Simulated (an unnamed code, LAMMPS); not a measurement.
# Glassy 86SiO2-5SrO-5ZnO-5MgO (mol %) (63 atoms): cost and accuracy of settings, part 4 of 4

Aim: see how far forces, energy, pressure and gap of glassy 86SiO2-5SrO-5ZnO-5MgO (mol %) (63 atoms) move when the settings change, and what each change costs. A setting counts as converged where the r.m.s. difference of forces stays under 1 % of the r.m.s. force.

unnamed code; Kohn-Sham DFT, PBE, PAW (set soft_2), plane waves.

The cell: 19 Si, 1 Sr, 1 Zn, 1 Mg and 41 O. The quench rate of 50 K/ps is many orders above laboratory rates. The network of bonds at the start is that of the classical potential that made the cell. Only the Γ point is sampled in the main run, in a cell whose shortest periodic width is 10 Å.

So far. Step 11 (Cutoff 500 eV): Forces differ from the reference by 0.77 meV/Å r.m.s., 0.055 % of their size, well within a tolerance of 1 %; the energy by -3.5 meV/atom and the pressure by +0.021 GPa. Step 12 (Another try, on a changed input): The fault in the input: levels asked of a truncated density matrix (support_functions.accuracy = "low" and support_functions.density_matrix.truncated = {}). The fix is to ask for no levels or populations, or keep the full density matrix.

## (14) What the reference run shows

With the settings judged, the reference run is read for its physics.

Neighbours are counted within 2.08 Å (O-Si), 2.42 Å (O-Mg), 3.05 Å (O-Sr), 2.20 Å (O-Zn).

Length of the force by element and coordination:

```
element  coordination  atoms  mean length of the force (eV/Å)  spread  least  most
     Mg           all      1                             1.98       0   1.98  1.98
      O           all     41                             2.03    1.04  0.658  4.97
      O             2     36                             1.94   0.951  0.658  4.39
      O             3      5                             2.68    1.39   1.17  4.97
     Si           all     19                             2.57    1.24  0.685  5.54
     Sr           all      1                             1.79       0   1.79  1.79
     Zn           all      1                             2.19       0   2.19  2.19
```

Löwdin charges by element and coordination (they lack the spilled electrons, 0.073 e an atom on average):

```
element  coordination  atoms  mean charge (e)  spread  least    most
     Mg           all      1             1.65       0   1.65    1.65
      O           all     41           -0.833  0.0757  -1.04  -0.763
      O             2     36           -0.827  0.0733  -1.04  -0.763
      O             3      5           -0.872  0.0808  -1.03  -0.826
     Si           all     19             1.78  0.0295   1.71    1.82
     Sr           all      1             1.83       0   1.83    1.83
     Zn           all      1             1.52       0   1.52    1.52
```

Density of states as counts of states in windows of 1 eV (from the Fermi level), total and the larger projections:

```
from (eV)  to (eV)  total   O p  Si p
      -10       -9    9.7   6.6   0.6
       -9       -8   12.0   8.6   1.3
       -8       -7   17.7  13.3   3.0
       -7       -6   24.9  18.9   4.4
       -6       -5   17.2   9.8   1.2
       -5       -4   35.2  28.2   2.5
       -4       -3   43.6  39.2   2.0
       -3       -2   42.4  39.5   1.2
       -2       -1   30.6  29.3   0.6
       -1        0   15.2  14.4   0.3
        0        1    1.0   0.9   0.0
        1        2    0.0   0.0   0.0
        2        3    2.0   0.1   0.1
        3        4    2.0   0.2   0.1
        4        5    6.9   0.5   1.4
```

With fixed occupations the program's Fermi level is the highest filled level; weight inside the gap is the broadening of levels at its edges.

Between -26 and -10 eV lie 94 more states.

The levels nearest the highest filled one (over half full), pooled over k-points and spins:

```
level less the highest filled one (eV)  occupation
                                -0.544           2
                                -0.447           2
                                -0.439           2
                                -0.302           2
                                -0.153           2
                                     0           2
                                  2.63           0
                                  3.70           0
                                  4.38           0
                                  4.81           0
                                  4.85           0
                                  5.02           0
```

ELF in the bc plane at fractional x = 0.824, with atoms of Si and Mg and O within 0.2 Å of it. It is the smooth field of the valence electrons, not physical close to the nuclei.

Values, 13 rows by 16 columns, each cell a mean:
```
0.17 0.18 0.15 0.64 0.76 0.72 0.31 0.19 0.22 0.06 0.02 0.07 0.06 0.05 0.25 0.23
0.37 0.36 0.20 0.78 0.60 0.76 0.47 0.05 0.01 0.01 0.03 0.02 0.01 0.01 0.05 0.06
0.14 0.15 0.12 0.52 0.58 0.44 0.16 0.02 0.02 0.25 0.48 0.47 0.22 0.02 0.01 0.02
0.03 0.01 0.02 0.06 0.33 0.63 0.65 0.25 0.07 0.58 0.80 0.76 0.52 0.13 0.05 0.05
0.38 0.05 0.00 0.13 0.75 0.82 0.84 0.47 0.04 0.40 0.63 0.62 0.34 0.28 0.52 0.60
0.66 0.11 0.03 0.03 0.29 0.53 0.46 0.14 0.01 0.06 0.16 0.14 0.15 0.58 0.71 0.72
0.57 0.14 0.11 0.04 0.03 0.08 0.10 0.07 0.01 0.04 0.19 0.38 0.25 0.45 0.71 0.75
0.15 0.16 0.18 0.04 0.01 0.08 0.14 0.07 0.01 0.08 0.32 0.46 0.26 0.07 0.26 0.37
0.22 0.36 0.31 0.06 0.01 0.01 0.01 0.00 0.00 0.02 0.09 0.13 0.05 0.10 0.46 0.55
0.33 0.12 0.09 0.02 0.01 0.01 0.03 0.11 0.09 0.02 0.07 0.18 0.14 0.17 0.63 0.71
0.14 0.01 0.03 0.07 0.10 0.09 0.25 0.60 0.54 0.14 0.39 0.73 0.72 0.39 0.27 0.38
0.07 0.01 0.06 0.14 0.18 0.14 0.58 0.80 0.81 0.34 0.48 0.72 0.68 0.63 0.16 0.16
0.26 0.03 0.05 0.16 0.19 0.17 0.44 0.74 0.74 0.30 0.24 0.64 0.63 0.23 0.24 0.46
```
Columns run along b (9.7 Å), rows up along c (9.7 Å). Atoms in or near the plane, at fractional coordinates: Si at (0.77, 0.58), Si at (0.32, 0.04), Si at (0.03, 0.40), Mg at (0.05, 0.88), O at (0.28, 0.89), O at (0.75, 0.11), O at (0.93, 0.54).

Valence density in the bc plane at fractional x = 0.824, with atoms of Si and Mg and O within 0.2 Å of it. It is the smooth field of the valence electrons, not physical close to the nuclei.

Ten steps, logarithmic in the rise over the least value, from '0' (0 e/Å³) to '9' (21 e/Å³), each cell a mean:
```
111001344321100000000000011
476212566420000000000000001
799413577520000000000000001
587312465410000000000000001
122001232210000000000000000
000000011110000012221000000
000000012332100013432100000
000000024553100013432110000
100000124554200012332111221
200000023443100001111023554
310000001221000000111124676
310000000000000000111124676
211100000000000000111112444
111110000000000000111101122
111110000000000000000000111
212110000000000000000000122
211100000000000000000001233
210000000000000000000001233
100000000000000000111111222
000000000001111001244421111
000001111112343111467631100
000001121123554212467631100
000001110123454211244321110
000001121112222100111100111
```
Columns run along b (9.7 Å), rows up along c (9.7 Å). Atoms in or near the plane, at fractional coordinates: Si at (0.77, 0.58), Si at (0.32, 0.04), Si at (0.03, 0.40), Mg at (0.05, 0.88), O at (0.28, 0.89), O at (0.75, 0.11), O at (0.93, 0.54).

Mean Löwdin charges: Mg +1.65, O -0.83, Si +1.78, Sr +1.83, Zn +1.52 e (they miss 1.3 % of the electrons, so they add up to more than the cell's charge).

## (15) Distances and neighbours

These statistics describe the geometry on which the runs were made.

Density 2.52 g/cm³, 14.30 Å³ an atom.

g(r), total and by pair (bins of 0.2 Å):

```
r (Å)  total   O-O  O-Si  O-Mg  O-Sr  O-Zn  Si-Si
 1.50   2.08  0.00  5.30  0.00  0.00  0.00   0.00
 1.70   3.20  0.00  8.16  0.00  0.00  0.00   0.00
 1.90   0.19  0.00  0.00  4.60  0.00  4.60   0.00
 2.10   0.12  0.00  0.00  1.85  0.00  3.79   0.00
 2.30   0.03  0.00  0.00  0.00  1.55  0.00   0.00
 2.50   1.35  3.13  0.00  0.00  1.37  0.00   0.00
 2.70   1.55  3.50  0.00  0.00  1.14  1.18   0.26
 2.90   0.54  0.81  0.22  0.00  0.00  0.00   0.70
 3.10   0.73  0.39  0.10  1.74  0.95  0.00   4.71
 3.30   0.76  0.78  0.58  0.00  0.77  0.00   1.49
 3.50   0.85  0.86  0.90  0.70  1.43  2.10   0.00
 3.70   1.00  0.65  1.57  1.28  0.61  0.65   0.29
 3.90   1.25  0.70  2.04  0.56  0.00  2.23   0.38
 4.10   1.34  0.65  2.35  0.52  0.50  1.55   0.70
 4.30   1.15  0.79  1.40  1.38  1.90  1.90   1.28
 4.50   0.84  0.88  0.68  1.74  0.87  0.88   1.18
 4.70   1.12  1.27  0.75  1.61  2.00  1.58   1.61
```

Bonds by pair of elements; cutoffs follow the first minimum of g(r), held within bounds set by covalent radii, and pairs that aren't listed don't count as bonded:

```
pair A-B  cutoff (Å)  bonds  mean length (Å)  spread (Å)  shortest (Å)  B about A  A about B
    O-Si        2.08     76             1.62       0.049          1.52       1.85          4
    O-Mg        2.42      3             2.03       0.118          1.94      0.073          3
    O-Sr        3.05      4             2.67       0.257          2.36      0.098          4
    O-Zn         2.2      4             2.05       0.103          1.92      0.098          4
```

How many atoms have how many bonded neighbours:

```
element  mean   2  3   4
     Mg     3   0  1   0
      O  2.12  36  5   0
     Si     4   0  0  19
     Sr     4   0  0   1
     Zn     4   0  0   1
```

Oxygen atoms by the number of network formers (Si, P, Ge, B, Al, As, Ga) bound to them:

```
network formers bound to O  O atoms  per cent
                         0        0         0
                         1        6      14.6
                         2       35      85.4
```

Network units: each former by its oxygen neighbours and how many of them bridge to another former:

```
former  O neighbours  bridging O  atoms
    Si             4           3      6
    Si             4           4     13
```

Rings of the network by King's shortest-path rule, up to 12 atoms, one path for each pair of neighbours; H, halogens, alkali and alkaline-earth atoms are left out, and the last column divides by all other atoms, bonded or not:

```
ring size (atoms)  rings  per network atom
                6      1             0.016
                8      2             0.033
               10     11              0.18
               12     10             0.164
```

With the cutoffs above, all Mg atoms have 3, 88 % of O atoms have 2, all Si atoms have 4 and all Sr atoms have 4 bonded neighbours. Counting bonds to Si alone, not to Zn, 85 % of the oxygens join two of these atoms and 15 % one. The commonest Si unit has 4 oxygens, 4 of them shared with other formers (13 of 19 atoms). Rings of 10 atoms are the most common (46 % of those counted); sizes run from 6 to 12, where the search stops.

Local excerpt of 10 atoms (numbers count through the whole input) about O38, which has 3 bonded neighbours where the commonest count for O is 2; x, y, z are measured from there.

```
atom      x      y      z  distance (Å)  bonds  Löwdin charge (e)     Fx     Fy  Fz (eV/Å)
 O38   0.00   0.00   0.00          0.00      3              -1.03   0.69  -1.53      -4.68
 Si8  -0.08   0.39   1.48          1.53      4               1.73   0.18   1.11       4.63
Mg22   0.15  -2.19  -0.10          2.20      3               1.65  -0.99  -0.32       1.69
Sr20   0.56   0.70  -2.34          2.51      4               1.83  -1.62   0.61      -0.45
 O63   1.34  -0.25   2.13          2.53      2              -0.80  -0.75  -0.03       0.25
 O62  -1.19  -0.52   2.24          2.59      2              -0.82   0.43   0.29      -1.59
 O54  -0.45   1.97   1.90          2.77      2              -0.79   0.64  -1.74       0.03
 O61  -3.13  -0.70  -0.37          3.23      2              -0.79   0.33  -2.88      -0.25
 O44  -2.45   1.83  -1.07          3.24      2              -0.80   1.45  -0.65      -0.79
 O34  -1.68  -2.82  -0.40          3.31      2              -0.99   3.04  -0.68      -0.16
```

The column of bonds counts only the pairs O-Si within 2.08 Å, O-Mg within 2.42 Å, O-Sr within 3.05 Å, O-Zn within 2.20 Å; other neighbours, such as metal atoms beside each other in a compound, aren't counted, and periodic images can show an atom twice.

## (16) What came out

```yaml
free_energy_per_atom: -701.4585 eV/atom
pressure: 4.337 GPa
r_m_s_force_component: 1.418 eV/Å
spacing_of_highest_filled_and_lowest_empty_level: 2.631 eV
wall_time_of_the_9_dft_runs: 8.1 min
```

**Reading.** Tightening the reference moves its forces by 0.055 % with a cutoff of 500 eV and 0.63 % with the k-mesh 2×2×2, within the tolerance. Of the other numerical variants, support functions medium (0.052 %) and support functions low (0.054 %) stay within 1 % of the reference; cutoff 200 eV (24 %) lies over 1 %. Among the changes of functional, dispersion, potentials or spin set against this reference, functional HSE06 moves the forces most, by 157 meV/Å r.m.s. (11 %). At 63 atoms the fastest of the runs at a preset level, support functions low, takes roughly 12 times the time of plane waves (whose run also made extra analyses, so the like-for-like ratio is larger), in 14 SCF cycles against 9. Differences between support functions and plane waves include what basis error the plane-wave run still has. The gap changes by +1.52 eV with HSE06.

The highest filled and lowest empty levels differ by 2.63 eV (at Γ alone); a semilocal functional tends to put such gaps too low. In a disordered cell it changes from sample to sample, and tail or defect levels can set it. With the cutoffs above, all Mg atoms have 3, 88 % of O atoms have 2, all Si atoms have 4 and all Sr atoms have 4 bonded neighbours.

Caveats: The force components of 1.4 eV/Å r.m.s. reflect the temperature of the frame as well as the gap between the generating potential and DFT. The stress is far from hydrostatic: its diagonal is 3.5, 3.0, 6.6 GPa, compression counted positive. The pressure of 4.3 GPa is that of one thermal frame, in which the classical model's bond lengths enter as well as the volume, without the kinetic term.

Wall times in the study that this comes from, which may hold more runs than are used here (SrMgZnSi19O41, 63 atoms), on shared hosts:

| program | run | level | k-mesh | cutoff | hardware | runs | wall time |
| --- | --- | --- | --- | --- | --- | --- | --- |
| unnamed code | SCF and DOS | PBE | 1×1×1 | 420 eV | 4 threads of Arm Neoverse V2 | 1 | 7.5 s |
| unnamed code | SCF and DOS (altered settings) | PBE | 1×1×1 | 200 eV | 4 threads of Arm Neoverse V2 | 1 | 3.3 s |
| unnamed code | SCF and DOS | PBE | 2×2×2 | 420 eV | 4 threads of Arm Neoverse V2 | 1 | 57 s |
| unnamed code | SCF and DOS | HSE06 | 1×1×1 | 420 eV | 4 threads of Arm Neoverse V2 | 2 | 90 s each |
| unnamed code | SCF and DOS | PBE, medium-accuracy support functions | 1×1×1 | 464 eV | 4 threads of Arm Neoverse V2 | 1 | 1.8 min |
| unnamed code | SCF and DOS | PBE, low-accuracy support functions | 1×1×1 | 420 eV | 4 threads of Arm Neoverse V2 | 1 | 91 s |
| unnamed code | SCF and DOS | PBE | 1×1×1 | 930 eV | 4 threads of Arm Neoverse V2 | 1 | 28 s |
| unnamed code | SCF and DOS | PBE | 1×1×1 | 500 eV | 4 threads of Arm Neoverse V2 | 1 | 9 s |

[Logs are printed without paths, hosts, clocks, repeated set-up lines and the standing remarks that a program may print on its own settings, such as how far it seeks lower states.]

[Hosts, paths, dates, database ids (printed as entryN), source tags and the programs' standing remarks are cut or masked in the printed files.]
